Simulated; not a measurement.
# Li(100) / 4 layers CaO / Li(100) under bias, part 2 of 2

How much leaks through the barrier in Li(100) / 4 layers CaO / Li(100)?

unnamed code; plane-wave DFT, PBE+D3(BJ), PAW files; relaxation of a short slab with its lowest layers held (the session's first sound run).

So far. Step 2 (Relaxation of a short slab): One spacing between layers goes from 1.75 Å at the start to 1.35 Å. The largest force component on a free atom ends at 0.010 eV/Å, under the tolerance of 0.03, after 17 steps.

## 3. Under bias

Bulk layers are now laid under and over the relaxed middle, so that the leads repeat exactly. The density is solved on a 6×6 mesh with one point along the slab's normal, since vacuum closes the cell; the transmission takes a finer 16×16 mesh, because tunnelling weighs small parts of the zone. The current is taken at 300 K, and the energy step of 0.036 eV resolves that Fermi function; the density is filled with the wider smearing of 0.1 eV, which the coarser mesh needs. The outer part of each lead acts as a reservoir.

This step: plane-wave DFT, PBE, PAW files; density and current solved under bias between two reservoirs (Landauer), middle relaxed in a short slab, bulk layers laid on.

System of this step: Li(100) / 4 layers CaO / Li(100). The cell holds 35 atoms: 27 Li, 4 O and 4 Ca. Its edges and angles: a = 3.510 Å, b = 3.510 Å, c = 68.080 Å, α = 90.0°, β = 90.0°, γ = 90.0°. It derives from CaO and Li. Regions: left lead, 14 atoms (14 Li); barrier, 8 atoms (4 O and 4 Ca); right lead, 13 atoms (13 Li). Vacuum lies along c.

The input, input.yaml:

```yaml
crystal:
  lattice:
    - [3.51, 0.0, 0.0]
    - [0.0, 3.51, 0.0]
    - [0.0, 0.0, 68.0796733397]
  atoms:
    - { symbol: Li, position: [0.5, 0.5, 0.1028207049] }
    - { symbol: Li, position: [0.0, 0.0, 0.1285993244] }
    - { symbol: Li, position: [0.5, 0.5, 0.154377944] }
    - { symbol: Li, position: [0.0, 0.0, 0.1801565636] }
    - { symbol: Li, position: [0.5, 0.5, 0.2059351832] }
    - { symbol: Li, position: [0.0, 0.0, 0.2317138028] }
    - { symbol: Li, position: [0.5, 0.5, 0.2574924223] }
    - { symbol: Li, position: [0.0, 0.0, 0.2832710419] }
    - { symbol: Li, position: [0.5, 0.5, 0.3090496615] }
    - { symbol: Li, position: [0.0, 0.0, 0.3348282811] }
    - { symbol: Li, position: [0.5, 0.5, 0.3606069006] }
    - { symbol: Li, position: [0.0, 0.0, 0.3863855202] }
    - { symbol: Li, position: [0.5, 0.5, 0.4061426603] }
    - { symbol: Li, position: [0.0, 0.0, 0.4304498878] }
    - { symbol: O, position: [0.0, 0.0, 0.4584492706] }
    - { symbol: Ca, position: [0.5, 0.5, 0.4581729607] }
    - { symbol: O, position: [0.5, 0.5, 0.4924210654] }
    - { symbol: Ca, position: [0.0, 0.0, 0.4925820292] }
    - { symbol: O, position: [0.0, 0.0, 0.527299515] }
    - { symbol: Ca, position: [0.5, 0.5, 0.5271280892] }
    - { symbol: O, position: [0.5, 0.5, 0.5612733639] }
    - { symbol: Ca, position: [0.0, 0.0, 0.5615223321] }
    - { symbol: Li, position: [0.5, 0.5, 0.5892642443] }
    - { symbol: Li, position: [0.0, 0.0, 0.6136144798] }
    - { symbol: Li, position: [0.5, 0.5, 0.6393930994] }
    - { symbol: Li, position: [0.0, 0.0, 0.6651717189] }
    - { symbol: Li, position: [0.5, 0.5, 0.6909503385] }
    - { symbol: Li, position: [0.0, 0.0, 0.7167289581] }
    - { symbol: Li, position: [0.5, 0.5, 0.7425075777] }
    - { symbol: Li, position: [0.0, 0.0, 0.7682861972] }
    - { symbol: Li, position: [0.5, 0.5, 0.7940648168] }
    - { symbol: Li, position: [0.0, 0.0, 0.8198434364] }
    - { symbol: Li, position: [0.5, 0.5, 0.845622056] }
    - { symbol: Li, position: [0.0, 0.0, 0.8714006756] }
    - { symbol: Li, position: [0.5, 0.5, 0.8971792951] }
kpoints:
  mp_grid: { grid: [6, 6, 1] }
hamiltonian:
  xc: pbe
scf:
  occupations: { method: fermi_dirac, width: 0.1 }
  max_iter: 80
output:
  current_voltage:
    leads: [[4, 6], [29, 31]]
    bias: [0.25, 0.5, 1.0]
    kmesh: [16, 16]
    de: 0.036
    electrode_ends: [13, 22]
  write_potential: true
  write_density: true
  volumetric_format: npy
  elf: true
```

The run is started by

```sh
$ dft run input.yaml --threads 8 --pin off --max-ram 14336MiB --backend cpu --events-out ev --progress --plain --runs-dir out
```

Numbers of over 12 decimals in the logs are rounded to 6 here.

What it wrote:

```text
[...]
Crystal: 35 atoms, lattice volume = 838.748 Å³
Basis set: ecut = 420 eV, 16351 PW (Γ)
Bands: 108, of which v1, the nominal top of the filled ones, is band 73 counted from 1 (72 counted from 0)
Symmetry: 8 space group operations
[...]
k-points: 10 of 36
[...]
SCF iter   1: F=—  HF=-15076.466995 eV  |F-HF|=—  |Δ(HF+E_count)|=         —  Δρ=1.15e-3  dr2=5.60e-1  ethr=1.77e-3  ⟨swp⟩=11.5  Hψ=6574  notcnv=0  defer=73
[...]
SCF iter  11: F=-15076.446780 eV  HF=-15076.446780 eV  |F-HF|=1.61e-8  |Δ(HF+E_count)|=   2.47e-8  Δρ=1.40e-6  dr2=3.42e-8  ethr=6.90e-11  ⟨swp⟩=19.3  Hψ=4396  notcnv=0
SCF 1 converged in 11 iterations: F = -15076.446780 eV  dr2 = 3.42e-8
[...]
bias +0 V, iteration  1: dr2 9.53e-4 eV, mean Fermi level 1.5143 eV
bias +0 V, iteration  2: dr2 1.82e-4 eV, mean Fermi level 1.5168 eV
bias +0 V, iteration  3: dr2 2.29e-4 eV, mean Fermi level 1.5166 eV
bias +0 V, iteration  4: dr2 1.73e-5 eV, mean Fermi level 1.5168 eV
bias +0 V, iteration  5: dr2 1.10e-5 eV, mean Fermi level 1.5171 eV
bias +0 V, iteration  6: dr2 4.76e-7 eV, mean Fermi level 1.5171 eV
bias +0 V, iteration  7: dr2 1.91e-7 eV, mean Fermi level 1.5172 eV
bias +0 V, iteration  8: dr2 2.17e-8 eV, mean Fermi level 1.5172 eV
bias +0.25 V, iteration  1: dr2 4.56e1 eV, mean Fermi level 1.5170 eV
bias +0.25 V, iteration  2: dr2 6.61e0 eV, mean Fermi level 1.5136 eV
bias +0.25 V, iteration  3: dr2 3.87e-2 eV, mean Fermi level 1.5144 eV
bias +0.25 V, iteration  4: dr2 4.07e-4 eV, mean Fermi level 1.5147 eV
bias +0.25 V, iteration  5: dr2 6.40e-5 eV, mean Fermi level 1.5148 eV
bias +0.25 V, iteration  6: dr2 8.82e-6 eV, mean Fermi level 1.5149 eV
bias +0.25 V, iteration  7: dr2 4.73e-6 eV, mean Fermi level 1.5150 eV
bias +0.25 V, iteration  8: dr2 9.17e-7 eV, mean Fermi level 1.5150 eV
bias +0.25 V, iteration  9: dr2 2.23e-7 eV, mean Fermi level 1.5150 eV
bias +0.25 V, iteration 10: dr2 3.00e-8 eV, mean Fermi level 1.5150 eV
bias +0.5 V, iteration  1: dr2 9.91e-3 eV, mean Fermi level 1.5124 eV
bias +0.5 V, iteration  2: dr2 2.87e-3 eV, mean Fermi level 1.5121 eV
bias +0.5 V, iteration  3: dr2 8.24e-5 eV, mean Fermi level 1.5119 eV
bias +0.5 V, iteration  4: dr2 3.26e-6 eV, mean Fermi level 1.5118 eV
bias +0.5 V, iteration  5: dr2 2.64e-7 eV, mean Fermi level 1.5118 eV
bias +0.5 V, iteration  6: dr2 9.38e-8 eV, mean Fermi level 1.5118 eV
bias +1 V, iteration  1: dr2 2.66e-3 eV, mean Fermi level 1.5069 eV
bias +1 V, iteration  2: dr2 4.32e-4 eV, mean Fermi level 1.5060 eV
bias +1 V, iteration  3: dr2 9.45e-6 eV, mean Fermi level 1.5058 eV
bias +1 V, iteration  4: dr2 1.33e-6 eV, mean Fermi level 1.5056 eV
bias +1 V, iteration  5: dr2 6.97e-7 eV, mean Fermi level 1.5056 eV
bias +1 V, iteration  6: dr2 3.10e-7 eV, mean Fermi level 1.5056 eV
bias +1 V, iteration  7: dr2 8.45e-8 eV, mean Fermi level 1.5056 eV
transmission: 210 of 2070 steps passed
transmission: 414 of 2070 steps passed
[...]
transmission: 2070 of 2070 steps passed
[...]
SCF converged after 11 iterations
Free energy (F): -15076.446780 eV
[...]
Internal energy: -15076.005254 eV  (E = F + TS)
E sigma→0 (E₀):  -15076.226017 eV
Entropy (-TS):   -0.441526 eV (-12.615 meV/atom)
Fermi energy:    1.515704 eV
[...]
--- Band table (eV; the first three rows and the last of 10) ---
  k-point 0: bands = [... 69 lower, -0.4249, -0.2188, 0.1225, 0.3935, 0.7478, 1.0733, 1.4450, 1.8043, ... 31 higher]
  k-point 1: bands = [... 69 lower, -0.1750, 0.0290, 0.3686, 0.6371, 0.9869, 1.3105, 1.6747, 2.0327, ... 31 higher]
  k-point 2: bands = [... 69 lower, 0.5417, 0.7282, 1.0435, 1.2805, 1.5826, 1.8404, 2.1054, 2.2251, ... 31 higher]
  k-point 9: bands = [... 69 lower, 2.1894, 2.1894, 2.4169, 2.4169, 2.5494, 2.5494, 2.7693, 2.7693, ... 31 higher]
--- Current–voltage curve ---
  leads      : [4, 6] from 7.00 to 26.30 and [29, 31] from 41.77 to 61.08 Å, reservoirs outside 19.28 and 48.79
  electrodes : end at 29.30 and 40.12 Å
  density    : 166 bands, filled at a thermal energy of 1.000e-1 eV; current at 300 K
  bias (V)   current (A)   every other point   every other energy   edges, levels   drop (V)   electrons moved   misfit (meV)   iterations
        +0      0.0000e0            0.0000e0             0.0000e0        0.0000e0     +0.000            0.00e0           19.4   8
     +0.25     4.6914e-8           3.9506e-8            4.6913e-8      3.7510e-12     +0.246           2.27e-3           19.0   10
      +0.5     8.1823e-8           6.9351e-8            8.1844e-8      1.8670e-11     +0.495           4.42e-3           20.8   6
        +1     1.3926e-7           1.2608e-7            1.3926e-7      7.9629e-10     +0.994           8.85e-3           20.9   7
  At 0 V the conductance is 2.1440e-7 S, 1.7402e12 S/m².
  At 1 V, more electrons lie in bound states, which couple to no lead and are filled by their side, than have moved since 0 V: before a thin film that holds them the field can be low. See output.current_voltage.electrode_ends.
```

Elapsed: 11 min, on 8 threads of Arm Neoverse V1, shared host; peak memory 5.3 GiB.

Reading the cycles: dr2 is the Hartree energy of the density residual (eV), the measure of convergence; HF is the Harris–Foulkes estimate of the energy, which meets the free energy F at convergence.

This run has no spin polarisation although its electron count is odd.

This step gave:

| Quantity | Value |
| --- | --- |
| free energy | -15076.4468 eV |
| energy at zero smearing | -15076.2260 eV |
| Fermi energy | 1.516 eV |
| conductance at 0 V | 1.74e12 S/m² |
| conductance at 0 V per cell | 0.002767 G₀ |
| current at 0.25 V | 4.69e-8 A |
| voltage drop at 0.25 V | 0.2464 V |
| current at 0.5 V | 8.18e-8 A |
| voltage drop at 0.5 V | 0.4952 V |
| current at 1 V | 1.39e-7 A |
| voltage drop at 1 V | 0.9943 V |
| cell area | 12.32 Å² |
| I/V at the lowest positive bias, per cell | 0.002422 G₀ |

Cell area 12.320 Å². The current through one cell, I by bias:

```csv
bias (V),"current through one cell, I (nA)"
0.000,0
0.250,46.9
0.500,81.8
1.000,139
```

Curves for up to five of the biases; the window between the two Fermi levels is ±V/2. Transmission per spin, zone mean against energy, zero at the mean Fermi level; read off at these points:

```csv
energy (eV),0 V,0.25 V,0.5 V,1 V
-0.792,-,-,-,0.00102
-0.684,-,-,-,0.00103
-0.576,-,-,-,9.4e-4
-0.468,-,-,0.00114,9.8e-4
-0.324,-,0.00134,0.00119,0.00114
-0.216,0.00174,0.00140,0.00137,0.00118
-0.108,0.00182,0.00168,0.00152,0.00120
0.000,0.00277,0.00201,0.00180,0.00125
0.108,0.00366,0.00317,0.00197,0.00157
0.216,0.00742,0.00424,0.00374,0.00190
0.252,0.0168,0.00928,0.00373,0.00201
0.324,-,0.00700,0.00464,0.00216
0.468,-,-,0.0102,0.00431
0.576,-,-,-,0.00614
0.684,-,-,-,0.00816
0.792,-,-,-,0.0183
```

The open channels of the leads at 0 V, zone mean by energy, zero at the Fermi level:

```csv
energy (eV),channels left,channels right
-0.288,1.11,1.11
-0.252,1.08,1.08
-0.216,1.11,1.11
-0.180,1.14,1.14
-0.144,1.14,1.14
-0.108,1.16,1.16
-0.072,1.16,1.16
-0.036,1.19,1.18
0.000,1.16,1.18
0.036,1.22,1.19
0.072,1.22,1.22
0.108,1.22,1.22
0.144,1.22,1.22
0.180,1.22,1.22
0.216,1.29,1.25
0.252,1.30,1.29
0.288,1.29,1.33
```

The Hartree potential energy less that at 0 V, planar mean by z:

```csv
z (Å),0.25 V (eV),0.5 V (eV),1 V (eV)
0.0,-0.00337,-0.00752,-0.0139
2.5,0.0594,0.118,0.237
5.0,0.115,0.230,0.461
7.5,0.123,0.245,0.488
10.0,0.123,0.245,0.489
12.5,0.123,0.245,0.489
15.0,0.123,0.245,0.489
17.5,0.122,0.244,0.487
20.0,0.123,0.245,0.489
22.5,0.121,0.243,0.485
25.0,0.118,0.241,0.481
27.5,0.115,0.239,0.478
30.0,0.109,0.224,0.450
32.5,0.0495,0.107,0.222
35.0,-0.0135,-0.0229,-0.0372
37.5,-0.0741,-0.149,-0.295
40.0,-0.130,-0.264,-0.530
42.5,-0.123,-0.253,-0.509
45.0,-0.124,-0.253,-0.508
47.5,-0.124,-0.251,-0.507
50.0,-0.124,-0.250,-0.504
52.5,-0.126,-0.254,-0.510
55.0,-0.128,-0.257,-0.516
57.5,-0.127,-0.255,-0.509
60.0,-0.126,-0.252,-0.507
62.5,-0.129,-0.259,-0.517
65.0,-0.0800,-0.161,-0.320
67.5,-0.0179,-0.0366,-0.0719
```

ELF in the ca plane at fractional y = 0.500, with atoms of Li and Ca and O within 0.2 Å of it. It is the smooth field of the valence electrons, not physical close to the nuclei.

Ten even steps from '0' (0.22 × 1e-1) to '9' (9.84 × 1e-1), each cell a mean:
```
66555667766666777520000000001100000000000110
65311356664212577510012100245541001210024553
52000025641000046410478730478873047872057887
40189204530596026402788861686784178885167678
40399403520798115403887861674584188786167458
51045014630152036411688841587873168884068787
63100046652000267510146410367762025541046775
65433567766545677520000000123320000000012321
66656677766667777520000000000000000000000000
```
Columns run along c (16.0 Å, from fractional 0.34 to 0.58 of the cell), rows up along a (3.5 Å). Atoms in or near the plane, at fractional coordinates: Li at (0.36, 0.50), Li at (0.41, 0.50), Ca at (0.46, 0.50), O at (0.49, 0.50), Ca at (0.53, 0.50), O at (0.56, 0.50).

Valence density in the ca plane at fractional y = 0.500, with atoms of Li and Ca and O within 0.2 Å of it. It is the smooth field of the valence electrons, not physical close to the nuclei.

Ten even steps from '0' (0.0 e/Å³) to '9' (7.3 e/Å³), each cell a mean:
```
00000000000000000000000000000000000000000000
00000000000000000000000000000000000000000000
00000000000000000000012100001100002210001110
00045000000152000000257510037520026741003751
00079100000395000000279610049720027861014972
00011000000010000000135300014310014530002431
00000000000000000000001000000000000000000000
00000000000000000000000000000000000000000000
00000000000000000000000000000000000000000000
```
Columns run along c (16.0 Å, from fractional 0.34 to 0.58 of the cell), rows up along a (3.5 Å). Atoms in or near the plane, at fractional coordinates: Li at (0.36, 0.50), Li at (0.41, 0.50), Ca at (0.46, 0.50), O at (0.49, 0.50), Ca at (0.53, 0.50), O at (0.56, 0.50).

Electrostatic potential energy in the ca plane at fractional y = 0.500, with atoms of Li and Ca and O within 0.2 Å of it. With pseudopotentials it is smooth inside the atoms' cores, unlike the true potential.

Ten even steps from '0' (-53 eV) to '9' (4 eV), each cell a mean:
```
99999999999999999999999999999999999999999999
99999999999999999999888889999999988889999999
99987899999878999998743579997899874357999789
99744699998545899998400158951269840015894127
99633689998524799997400058840169830005883016
99865799999756899998621368974589852136996458
99999999999999999999876789999999986678999999
99999999999999999999998999999999998899999999
99999999999999999999999999999999999999999999
```
Columns run along c (16.0 Å, from fractional 0.34 to 0.58 of the cell; values clipped at the 3rd and 97th percentile), rows up along a (3.5 Å). Atoms in or near the plane, at fractional coordinates: Li at (0.36, 0.50), Li at (0.41, 0.50), Ca at (0.46, 0.50), O at (0.49, 0.50), Ca at (0.53, 0.50), O at (0.56, 0.50).

The biased cycles converged, and the potential of a lead differs from one period to the next by at most 21 meV, within some hundredths of an eV as wanted.

By hand: at 1 V the transmission averages 0.00167 per spin between −V/2 and V/2, so I ≈ G0 T V = 7.748×10⁻⁵ S × 0.00167 × 1 V = 1.3e-7 A, against 1.4e-7 A from the program's sum.

## 4. Differences of the sweep

This step: plane-wave DFT, PBE, PAW files; density and current solved under bias between two reservoirs (Landauer), differences of the sweep.

Table of dI/dV by differences by bias:

```csv
bias (V),dI/dV by differences (G0 a cell)
0.125,0.00242
0.375,0.00180
0.750,0.00148
```

## 5. What came out

```yaml
conductance_at_0_v: 1.7e12 S/m²
current_density_at_0p25_v: 3.81e11 A/m²
current_density_at_0p5_v: 6.64e11 A/m²
current_density_at_1_v: 1.13e12 A/m²
voltage_drop_at_1_v: 0.994 V
```

The junction passes 1.1e12 A/m² at 1 V and has a conductance of 1.7e12 S/m² at 0 V. With 0.0028 G0 per surface cell the junction is in the tunnelling regime. 99.4 % of the bias falls between the cuts in the two leads at 1 V, the rest at the reservoirs. I/V changes by a factor of 0.74 from 0.25 to 1 V: the curve is sublinear. On every other k-point the current differs by up to 16 % (at 0.25 V), so the mesh isn't converged. A semilocal functional makes the barrier's gap too small, which is expected to leave the current too high. The CaO is strained by 3.2 % in plane.

[Logs are printed without paths, hosts, clocks, repeated set-up lines and the standing remarks that a program may print on its own settings, such as how far it seeks lower states.]

[Hosts, paths, dates, database ids (printed as entryN), source tags and the programs' standing remarks are cut or masked in the printed files.]
